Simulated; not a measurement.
## NaTe3I (built on the sites of a database entry of KIO3): relaxing the cell for a phonon run

Wanted: the relaxed cell of NaTe3I (built on the sites of a database entry of KIO3).

Main program and level: unnamed code; DFT PBE+D4, scalar-relativistic, plane waves, PAW.

The structure was built from a prototype and need not be the compound's stable phase.

### 1. The starting structure

It takes space group R3m (No. 160, trigonal). Conventional cell: a = 6.758 Å, b = 6.758 Å, c = 8.448 Å, α = 90.00°, β = 90.00°, γ = 120.00°. Nearest to Na lie 12 Te at 3.21 to 3.70 Å. Nearest to I lie 6 Te at 1.91 to 2.94 Å. Te has 2 I at 1.91 to 2.94 Å and 2 Te at 2.95 Å and 4 Na at 3.21 to 3.70 Å nearest. Farther neighbours and most contacts between anions are not listed.

### 2. Probe on a coarse mesh

First a cheap look: the gap decides the mesh and the occupations, the pressure tells how far the cell has to move.

Contents of input.yaml:

```yaml
crystal:
  lattice:
    - [3.37924, 1.95101, 2.81593]
    - [-3.37924, 1.95101, 2.81593]
    - [0.0, -3.90201, 2.81593]
  atoms:
    - { symbol: Na, position: [0.0093, 0.0093, 0.0093] }
    - { symbol: I, position: [0.5, 0.5, 0.5] }
    - { symbol: Te, position: [0.5442, 0.1072, 0.5442] }
    - { symbol: Te, position: [0.5442, 0.5442, 0.1072] }
    - { symbol: Te, position: [0.1072, 0.5442, 0.5442] }
kpoints:
  mp_grid: { grid: [6, 6, 6] }
hamiltonian:
  xc: pbe
  dispersion: d4
scf:
  occupations: { method: gaussian, width: 0.1 }
output:
  forces: true
  stress: true
  eigenvalues: true
```

On the command line:

```sh
> dft run input.yaml --threads 8 --pin off --max-ram 14336MiB --backend cpu --events-out ev --progress --plain --runs-dir out
```

Numbers of over 12 decimals in the logs are rounded to 6 here.

What it wrote:

```text
Engine: dft, aarch64-unknown-linux-gnu
Pseudopotentials: kind: paw
Pseudopotential: Na, paw, valence charge 9, recommended cutoff 420 eV (normal), Na.paw
Pseudopotential: I, paw, valence charge 17, recommended cutoff 420 eV (normal), I.paw
Pseudopotential: Te, paw, valence charge 16, recommended cutoff 420 eV (normal), Te.paw
Functional definition: PBE
  parameter kappa = 0.804
[...]
k-point 0: bands = [... 33 lower, 11.6714, 11.6714, 12.0214, 12.0891, 15.0591, 16.2607, 16.2607, 16.4634, ... 4 higher]
  k-point 1: bands = [... 33 lower, 11.3298, 11.7772, 11.8397, 11.9978, 15.4269, 16.5841, 16.7020, 17.0364, ... 4 higher]
  k-point 2: bands = [... 33 lower, 10.9129, 11.6025, 11.6535, 11.9072, 15.7336, 16.1007, 17.6786, 18.1886, ... 4 higher]
  k-point 31: bands = [... 33 lower, 11.6289, 13.4986, 13.4986, 13.9116, 14.6063, 15.5883, 15.5883, 16.1096, ... 4 higher]
[key lines of the parts left out:]
SCF converged after 7 iterations
Free energy (F): -29904.220706 eV
Fermi energy:    14.239220 eV
P = ⅓ Tr σ = 136.8430 GPa (1368.430 kbar)
```

Wall time 2.4 s (8 threads of Arm Neoverse V2, shared host); peak memory 0.55 GiB.

This step gave:

| Item | Value |
| --- | --- |
| pressure | 136.8 GPa |
| volume per atom | 22.28 Å³ |
| gap on the k-mesh | 0.07492 eV |
| direct gap on mesh | 0.07492 eV |

The coarse mesh shows a gap of 0.07 eV and a pressure of 136.8 GPa.

### 3. Bringing the structure to rest

The cell and atoms are relaxed, since residual forces and stress would shift the frequencies.

Contents of input.yaml:

```yaml
crystal:
  lattice:
    - [4.2664316559, 2.4632273416, 3.1706580485]
    - [-4.2664316559, 2.4632273416, 3.1706580485]
    - [0.0, -4.9264490534, 3.1706624223]
  atoms:
    - { symbol: Na, position: [0.0302885252, 0.0302885252, 0.0302885252] }
    - { symbol: I, position: [0.7226033174, 0.7226033174, 0.7226033174] }
    - { symbol: Te, position: [0.4281399664, 0.0957282247, 0.4281399664] }
    - { symbol: Te, position: [0.4281399664, 0.4281399664, 0.0957282247] }
    - { symbol: Te, position: [0.0957282247, 0.4281399664, 0.4281399664] }
kpoints:
  mp_grid: { grid: [6, 6, 6] }
hamiltonian:
  xc: pbe
  dispersion: d4
scf:
  occupations: { method: gaussian, width: 0.01 }
output:
  forces: true
  stress: true
  eigenvalues: true
  write_density: true
  write_potential: true
  elf: true
  volumetric_format: npy
relax:
  adjacent_minimum: "off"
  f_tol: 0.005
  max_steps: 80
  cell: { stress_tol: 0.05 }
```

What it wrote:

```text
[...]
Crystal: 5 atoms, lattice volume = 199.926 Å³
Basis set: ecut = 420 eV, 3965 PW (Γ), exchange–correlation on 80×80×80 points (8 copies of the dense FFT grid, shifted against one another)
Bands: 45, of which v1, the nominal top of the filled ones, is band 37 counted from 1 (36 counted from 0)
Symmetry: 6 space group operations
[...]
k-points: 32 of 216 (time reversal used)
[...]
SCF iter   1: F=—  HF=-29941.519810 eV  |F-HF|=—  |Δ(HF+E_count)|=         —  Δρ=3.25e-3  dr2=2.76e-2  ethr=1.77e-3  ⟨swp⟩=9.2  Hψ=6595  notcnv=0  defer=1
[...]
SCF iter   7: F=-29941.512821 eV  HF=-29941.512821 eV  |F-HF|=1.11e-8  |Δ(HF+E_count)|=   3.87e-7  Δρ=5.22e-6  dr2=4.57e-8  ethr=1.35e-10  ⟨swp⟩=15.9  Hψ=12559  notcnv=0
SCF 1 converged in 7 iterations: F = -29941.512821 eV  dr2 = 4.57e-8
[...]
relax step   1: F+E_penalty+E_count = -29941.51282104 eV  Δ(F+E_penalty+E_count) = +0.000e0 eV  max|allowed force component| = 1.828e-2 eV/Å  Δτ_max = 0.0000 Å  P = +0.008 GPa  Ω = 199.926 Å³  (7 SCF iters, dr2 threshold 1.00e-7 eV, accepted)
Crystal: 5 atoms, lattice volume = 200.165 Å³
[...]
iter 1 solved again at ethr=2.17e-7 eV; its pass at ethr=3.10e-3 eV (dr2=1.61e-4 eV) is discarded
[...]
SCF iter   6: F=-29941.513038 eV  HF=-29941.513038 eV  |F-HF|=1.89e-9  |Δ(HF+E_count)|=   2.08e-8  Δρ=9.11e-7  dr2=2.99e-9  ethr=2.82e-11  ⟨swp⟩=10.7  Hψ=9216  notcnv=0
SCF 2 converged in 6 iterations: F = -29941.513038 eV  dr2 = 2.99e-9
relax step   2: F+E_penalty+E_count = -29941.51303754 eV  Δ(F+E_penalty+E_count) = -2.165e-4 eV  max|allowed force component| = 8.979e-3 eV/Å  Δτ_max = 0.0029 Å  P = +0.012 GPa  Ω = 200.165 Å³  energy of the carried Pulay correction = -2.453e-5 eV  (6 SCF iters, dr2 threshold 2.09e-8 eV, accepted)
Crystal: 5 atoms, lattice volume = 200.447 Å³
[...]
SCF iter   6: F=-29941.513068 eV  HF=-29941.513068 eV  |F-HF|=1.66e-9  |Δ(HF+E_count)|=   1.57e-8  Δρ=6.74e-7  dr2=1.69e-9  ethr=6.81e-12  ⟨swp⟩=9.3  Hψ=8332  notcnv=0
SCF 3 converged in 6 iterations: F = -29941.513068 eV  dr2 = 1.69e-9
relax step   3: F+E_penalty+E_count = -29941.51306770 eV  Δ(F+E_penalty+E_count) = -3.016e-5 eV  max|allowed force component| = 3.885e-3 eV/Å  Δτ_max = 0.0032 Å  P = -0.011 GPa  Ω = 200.447 Å³  energy of the carried Pulay correction = -5.342e-5 eV  (6 SCF iters, dr2 threshold 5.04e-9 eV, accepted)
[...]
SCF iter   1: F=—  HF=-29941.512174 eV  |F-HF|=—  |Δ(HF+E_count)|=         —  Δρ=9.59e-5  dr2=4.50e-7  ethr=7.77e-7  ⟨swp⟩=4.8  Hψ=10983  notcnv=0
eigensolver tolerance schedule: the retry pair's looser diagonalisation over-reported the residual by 1275.06 of it (diagonalisation noise at 0.47 of the residual, at the tolerance the schedule requests for it); recorded, not acted on — ethr = c·dr2/N_el stays at c = 1.0e-1
SCF iter   2: F=—  HF=-29941.512865 eV  |F-HF|=—  |Δ(HF+E_count)|=   6.91e-4  Δρ=4.84e-5  dr2=1.07e-7  ethr=6.09e-10  ⟨swp⟩=3.0  Hψ=2725  notcnv=0
[...]
SCF iter   6: F=-29941.513129 eV  HF=-29941.513129 eV  |F-HF|=3.64e-11  |Δ(HF+E_count)|=  6.44e-10  Δρ=8.11e-8  dr2=3.33e-11  ethr=1.00e-12  ⟨swp⟩=7.1  Hψ=6979  notcnv=0
SCF 4 converged in 6 iterations: F = -29941.513129 eV  dr2 = 3.33e-11
relax step   4: F+E_penalty+E_count = -29941.51312931 eV  Δ(F+E_penalty+E_count) = -6.162e-5 eV  max|allowed force component| = 3.907e-3 eV/Å  Δτ_max = 0.0000 Å  P = -0.012 GPa  Ω = 200.447 Å³  stress off target by 1.43e-2 GPa  SCF on the basis re-selected at this cell (its energy is not comparable with the rows above)  (6 SCF iters)
basis re-selected at this cell: Δ(F+E_penalty+E_count) = -6.162e-5 eV, ΔP = -0.000 GPa vs the last step (what re-selecting the basis moved, of the pressure what is left beyond the Pulay correction that the steps carried, after the strain that the cell walked since its last selection, with what the two solves' SCF thresholds leave and, on support functions, any second-order correction that the steps lacked; it is no m [...]
SCF converged after 6 iterations
Free energy (F): -29941.513129 eV
[...]
Internal energy: -29941.513129 eV  (E = F + TS)
E sigma→0 (E₀):  -29941.513129 eV
Fermi energy:    5.308266 eV
[...]
--- Forces (eV/Å), atoms counted from 1 ---
  atom   1  Na     0.00000000    -0.00000000    -0.00030623
  atom   2  I     -0.00000000    -0.00000000    -0.00317976
  atom   3  Te    -0.00338386     0.00195368     0.00116176
  atom   4  Te    -0.00000000    -0.00390735     0.00116176
  atom   5  Te     0.00338386     0.00195368     0.00116176
  max |Σ_I F_I| component: 7.15e-7 eV/Å
--- Stress (GPa, compression-positive) ---
       -0.014350      -0.000000      -0.000000
       -0.000000      -0.014350       0.000000
       -0.000000       0.000000      -0.005969
  P = ⅓ Tr σ = -0.0116 GPa (-0.116 kbar)
--- Band table (eV; the first three rows and the last of 32) ---
  k-point 0: bands = [... 33 lower, 3.1343, 3.4289, 4.2482, 4.2482, 5.3944, 7.1666, 7.1666, 8.0993, ... 4 higher]
  k-point 1: bands = [... 33 lower, 3.1788, 3.4212, 4.1677, 4.3586, 5.4880, 6.9311, 7.1248, 8.5149, ... 4 higher]
  k-point 2: bands = [... 33 lower, 3.1986, 3.6373, 4.0476, 4.6279, 5.5469, 6.6697, 7.1230, 8.9796, ... 4 higher]
  k-point 31: bands = [... 33 lower, 3.7076, 3.7076, 5.2217, 5.2217, 6.4794, 6.6519, 6.6519, 8.7190, ... 4 higher]
--- Relaxed structure (3 steps of the walk, 3 accepted, 1 SCFs on fresh bases) ---
  F+E_penalty+E_count = -29941.51312931 eV   max|allowed force component| = 3.907e-3 eV/Å   (the final SCF, on the basis selected at the relaxed cell)
  cell:  # Å, volume = 200.4466 Å³
    - [4.275615, 2.468529, 3.165270]
    - [-4.275615, 2.468529, 3.165270]
    - [-5.585563844788322e-19, -4.937053, 3.165274]
  atoms:
    - { symbol: Na, position: [0.030398, 0.030398, 0.030398] }
    - { symbol: I, position: [0.722771, 0.722771, 0.722771] }
    - { symbol: Te, position: [0.427767, 0.096197, 0.427767] }
    - { symbol: Te, position: [0.427767, 0.427767, 0.096197] }
    - { symbol: Te, position: [0.096197, 0.427767, 0.427767] }
```

It took 16 s on 8 threads; peak memory 0.8 GiB; 2 min of CPU time.

The steps of the relaxation:

```
step  energy less that of the first step (eV)  largest force component (eV/Å)  pressure (GPa)  volume (Å³)
   1                                   0.0000                          0.0183            0.01       199.93
   2                                  -0.0002                          0.0090            0.01       200.17
   3                                  -0.0002                          0.0039           -0.01       200.45
  4*                                  -0.0003                          0.0039           -0.01       200.45
```

Relaxation steps marked * repeat the geometry before them on a plane-wave basis chosen anew for their cell, so energy and pressure can jump there.

The run keeps the 6 symmetry operations that it works with, so distortions that break them were not tested.

```
conventional cell, symmetrised  before  after  change
                         a (Å)   8.533  8.551  +0.2 %
                         b (Å)   8.533  8.551  +0.2 %
                         c (Å)   9.512  9.496  -0.2 %
              volume (Å³/atom)   39.99  40.09  +0.3 %
```

The relaxed structure:

```cif
data_structure
_symmetry_space_group_name_H-M 'P 1'
_symmetry_Int_Tables_number 1
_cell_length_a 5.8646
_cell_length_b 5.8646
_cell_length_c 5.8646
_cell_angle_alpha 93.615
_cell_angle_beta 93.615
_cell_angle_gamma 93.615
_cell_volume 200.45
loop_
_atom_site_label
_atom_site_type_symbol
_atom_site_fract_x
_atom_site_fract_y
_atom_site_fract_z
_atom_site_occupancy
Na1 Na 0.03040 0.03040 0.03040 1
I2 I 0.72277 0.72277 0.72277 1
Te3 Te 0.42777 0.09620 0.42777 1
Te4 Te 0.42777 0.42777 0.09620 1
Te5 Te 0.09620 0.42777 0.42777 1
```

Numbers from this step:

- pressure: -0.01156 GPa
- gap on the k-mesh: 0.1726 eV
- volume per atom: 40.09 Å³
- direct gap on mesh: 0.7361 eV

Valence density in the ac plane of the cell as run, not the conventional one, at fractional y = 0.428, with atoms of Te within 0.2 Å of it. It is the smooth field of the valence electrons, not physical close to the nuclei.

Values in e/Å³, 16 rows by 16 columns, each cell a mean:
```
 0  0  0  0  0  1  1  1  1  0  0  0  0  0  0  0
 0  0  0  0  0  0  0  0  0  0  0  0  0  0  0  0
 0  0  0  0  0  0  0  0  0  0  0  0  0  0  0  0
 0  0  0  0  0  0  0  0  0  0  0  0  0  0  0  0
 0  0  0  0  0  0  0  0  0  0  0  0  0  0  0  0
 0  0  0  0  0  0  0  0  0  0  0  0  0  0  0  0
 1  1  1  1  0  0  0  0  0  0  0  0  0  0  0  0
 2  5  5  2  0  0  0  0  0  0  0  0  0  0  0  1
 6 14 12  4  1  0  0  0  0  0  0  0  0  0  0  1
 6 13 10  3  1  0  0  0  0  0  0  0  0  0  0  1
 2  4  3  1  0  0  0  0  0  0  0  0  0  0  0  1
 1  1  1  0  0  0  1  1  0  0  0  0  0  0  0  0
 0  0  0  0  0  1  3  4  2  1  0  0  0  0  0  0
 0  0  0  0  1  3 10 12  5  1  0  0  0  0  0  0
 0  0  0  0  1  4 13 14  5  1  0  0  0  0  0  0
 0  0  0  0  1  2  6  6  2  1  0  0  0  0  0  0
```
Columns run along a (5.9 Å), rows up along c (5.9 Å). Atoms in or near the plane, at fractional coordinates: Te at (0.43, 0.10), Te at (0.10, 0.43).

ELF in the ac plane of the cell as run, not the conventional one, at fractional y = 0.428, with atoms of Te within 0.2 Å of it. It is the smooth field of the valence electrons, not physical close to the nuclei.

Values, 16 rows by 16 columns, each cell a mean:
```
0.03 0.15 0.47 0.74 0.75 0.63 0.53 0.50 0.51 0.48 0.29 0.11 0.05 0.04 0.02 0.01
0.02 0.06 0.25 0.55 0.73 0.75 0.67 0.59 0.46 0.26 0.13 0.11 0.14 0.13 0.07 0.02
0.02 0.03 0.07 0.17 0.33 0.45 0.45 0.34 0.18 0.12 0.16 0.26 0.33 0.28 0.13 0.04
0.07 0.12 0.13 0.10 0.08 0.09 0.10 0.08 0.07 0.13 0.28 0.42 0.45 0.33 0.14 0.05
0.27 0.45 0.50 0.41 0.23 0.08 0.04 0.03 0.06 0.15 0.30 0.43 0.42 0.26 0.11 0.11
0.53 0.64 0.69 0.71 0.57 0.26 0.07 0.03 0.04 0.10 0.21 0.30 0.28 0.16 0.13 0.29
0.53 0.52 0.55 0.63 0.67 0.44 0.14 0.05 0.04 0.06 0.10 0.15 0.13 0.12 0.26 0.48
0.39 0.20 0.23 0.44 0.57 0.48 0.19 0.08 0.05 0.04 0.04 0.06 0.07 0.18 0.46 0.51
0.16 0.04 0.04 0.26 0.46 0.43 0.21 0.11 0.08 0.05 0.03 0.03 0.08 0.34 0.59 0.50
0.18 0.03 0.06 0.27 0.41 0.39 0.26 0.21 0.19 0.14 0.07 0.04 0.10 0.45 0.67 0.53
0.42 0.25 0.27 0.38 0.46 0.45 0.39 0.43 0.48 0.44 0.26 0.08 0.09 0.45 0.75 0.63
0.61 0.50 0.46 0.50 0.54 0.46 0.41 0.46 0.57 0.67 0.57 0.23 0.08 0.33 0.73 0.75
0.69 0.59 0.53 0.55 0.50 0.38 0.27 0.26 0.44 0.63 0.71 0.41 0.10 0.17 0.55 0.74
0.48 0.42 0.44 0.53 0.46 0.27 0.06 0.04 0.23 0.55 0.69 0.50 0.13 0.07 0.25 0.47
0.19 0.24 0.42 0.59 0.50 0.25 0.03 0.04 0.20 0.52 0.64 0.45 0.12 0.03 0.06 0.15
0.07 0.19 0.48 0.69 0.61 0.42 0.18 0.16 0.39 0.53 0.53 0.27 0.07 0.02 0.02 0.03
```
Columns run along a (5.9 Å), rows up along c (5.9 Å). Atoms in or near the plane, at fractional coordinates: Te at (0.43, 0.10), Te at (0.10, 0.43).

Electrostatic potential energy in the ac plane of the cell as run, not the conventional one, at fractional y = 0.428, with atoms of Te within 0.2 Å of it. With pseudopotentials it is smooth inside the atoms' cores, unlike the true potential.

Ten even steps from '_' (-13 eV) to '@' (41 eV), each cell a mean:
```
======--::________::--==========
========----::::------==========
==========--------==============
================================
--------========================
--::::----==================----
______..::--================--::
..++==__..----============----__
**@@@@--__----============--::__
**@@%%::__--------========--::__
..--::__..::--------======----__
..____..::..____..::--======--::
--::--::..__::--__..----======--
--------__::%%@@==__::--========
====--::__--@@@@++__::--========
====----....****..__----========
```
Columns run along a (5.9 Å; values clipped at the 3rd and 97th percentile), rows up along c (5.9 Å). Atoms in or near the plane, at fractional coordinates: Te at (0.43, 0.10), Te at (0.10, 0.43).

In this step the volume went from 39.99 to 40.09 Å³/atom.

### 4. Relaxing to small forces for the phonons

Phonons need a cell at rest on their own settings, so the relaxation is repeated with tight tolerances on forces and stress, using the mesh and the filling of the phonon run that follows.

input.yaml, the sections that differ from step 3:

```yaml
crystal:
  lattice:
    - [4.2756147797, 2.4685292175, 3.1652695127]
    - [-4.2756147797, 2.4685292175, 3.1652695127]
    - [0.0, -4.9370528146, 3.1652738958]
  atoms:
    - { symbol: Na, position: [0.0303979836, 0.0303979836, 0.0303979836] }
    - { symbol: I, position: [0.7227710563, 0.7227710563, 0.7227710563] }
    - { symbol: Te, position: [0.4277667421, 0.0961974762, 0.4277667421] }
    - { symbol: Te, position: [0.4277667421, 0.4277667421, 0.0961974762] }
    - { symbol: Te, position: [0.0961974762, 0.4277667421, 0.4277667421] }
relax:
  adjacent_minimum: "off"
  f_tol: 0.001
  max_steps: 60
  cell: { stress_tol: 0.01 }
# kpoints, hamiltonian, scf, output: as in step 3
```

What it wrote:

```text
[...]
Crystal: 5 atoms, lattice volume = 200.447 Å³
Basis set: ecut = 420 eV, 3965 PW (Γ), exchange–correlation on 80×80×80 points (8 copies of the dense FFT grid, shifted against one another)
Bands: 45, of which v1, the nominal top of the filled ones, is band 37 counted from 1 (36 counted from 0)
[... 1 set-up line as in the run before ...]
[...]
k-points: 32 of 216 (time reversal used)
[...]
cell:  # Å, volume = 200.3599 Å³
    - [4.275173, 2.468274, 3.164555]
    - [-4.275173, 2.468274, 3.164555]
    - [0, -4.936543, 3.164559]
  atoms:
    - { symbol: Na, position: [0.030349, 0.030349, 0.030349] }
    - { symbol: I, position: [0.722631, 0.722631, 0.722631] }
    - { symbol: Te, position: [0.427824, 0.096273, 0.427824] }
    - { symbol: Te, position: [0.427824, 0.427824, 0.096273] }
    - { symbol: Te, position: [0.096273, 0.427824, 0.427824] }
[key lines of the parts left out:]
SCF converged after 9 iterations
Free energy (F): -29941.513136 eV
Fermi energy:    5.313203 eV
P = ⅓ Tr σ = -0.0004 GPa (-0.004 kbar)
```

Wall time 16 s (8 threads); peak memory 0.79 GiB; 2 min of CPU time.

Little changed from the start: no atom moved by 0.005 Å and no cell edge by 0.1 %.

This step gave:

| Quantity | Value |
| --- | --- |
| pressure | -3.80e-4 GPa |
| volume per atom | 40.07 Å³ |
| direct gap on mesh | 0.7357 eV |

Electrostatic potential energy in the ac plane of the cell as run, not the conventional one, at fractional y = 0.428, with atoms of Te within 0.2 Å of it. With pseudopotentials it is smooth inside the atoms' cores, unlike the true potential.

Ten even steps from '0' (-13 eV) to '9' (41 eV), each cell a mean:
```
4443200002334444
4444332233344444
4444433334444444
4444444444444444
3333444444444443
2112334444444433
0100234444444331
3982033444444320
7993023344444320
2750133333444320
0001221123344432
3222200101334433
3333018940234444
4432039950234444
4433116610334444
```
Columns run along a (5.9 Å; values clipped at the 3rd and 97th percentile), rows up along c (5.9 Å). Atoms in or near the plane, at fractional coordinates: Te at (0.43, 0.10), Te at (0.10, 0.43).

Valence density in the ac plane of the cell as run, not the conventional one, at fractional y = 0.428, with atoms of Te within 0.2 Å of it. It is the smooth field of the valence electrons, not physical close to the nuclei.

Ten steps, logarithmic in the rise over the least value, from '_' (0 e/Å³) to '@' (15 e/Å³), each cell a mean:
```
______..::--====--::..__________
________....::::....____________
________________________________
________________________________
__......________________________
::::::::..____________________..
==++++==::..________________..::
##@@%%**--....______________::--
%%@@@@##--::..____________..::==
**%%##++--::........______..::--
--====--::::::::::....______..::
::::::::::--++++==--..________..
......::--**%%@@##==::..________
____..::--##@@@@##==::__________
______..--++%%%%++--..__________
```
Columns run along a (5.9 Å), rows up along c (5.9 Å). Atoms in or near the plane, at fractional coordinates: Te at (0.43, 0.10), Te at (0.10, 0.43).

ELF in the ac plane of the cell as run, not the conventional one, at fractional y = 0.428, with atoms of Te within 0.2 Å of it. It is the smooth field of the valence electrons, not physical close to the nuclei.

Ten even steps from '0' (0.01) to '9' (0.77), each cell a mean:
```
0169986666310000
0026998752111100
0001344311234310
1121000001355410
4787410001354211
7789841000232114
6557862000011146
3004652100000366
1003552110000586
3114554443101697
7555665678620499
9767654468941279
6556530037961036
2357620026851001
0268752146630000
```
Columns run along a (5.9 Å), rows up along c (5.9 Å). Atoms in or near the plane, at fractional coordinates: Te at (0.43, 0.10), Te at (0.10, 0.43).

The largest force component left is 0.57 meV/Å and the pressure is 0.000 GPa, within the tolerances set. The cell now holds 40.07 Å³/atom.

### 5. Results

| Item | Value |
| --- | --- |
| space group after relaxation (within 0.01 Å) | R3m |
| lattice constant a | 8.550 Å |
| lattice constant b | 8.550 Å |
| lattice constant c | 9.494 Å |
| volume per atom | 40.1 Å³ |
| gap on the k-mesh | 0.173 eV |

The largest force component left is 0.57 meV/Å and the pressure is 0.000 GPa, within the tolerances set. The cell now holds 40.07 Å³/atom. The relaxation keeps the symmetry of its start, so it says nothing on stability against lower symmetry. Spin-orbit coupling is left out, which can matter for the heavy elements here. The starting cell was built on a prototype and not taken from a measurement, so the phase need not exist.

[Logs are printed without paths, hosts, clocks, repeated set-up lines and the standing remarks that a program may print on its own settings, such as how far it seeks lower states.]

[Hosts, paths, dates, database ids (printed as entryN), source tags and the programs' standing remarks are cut or masked in the printed files.]
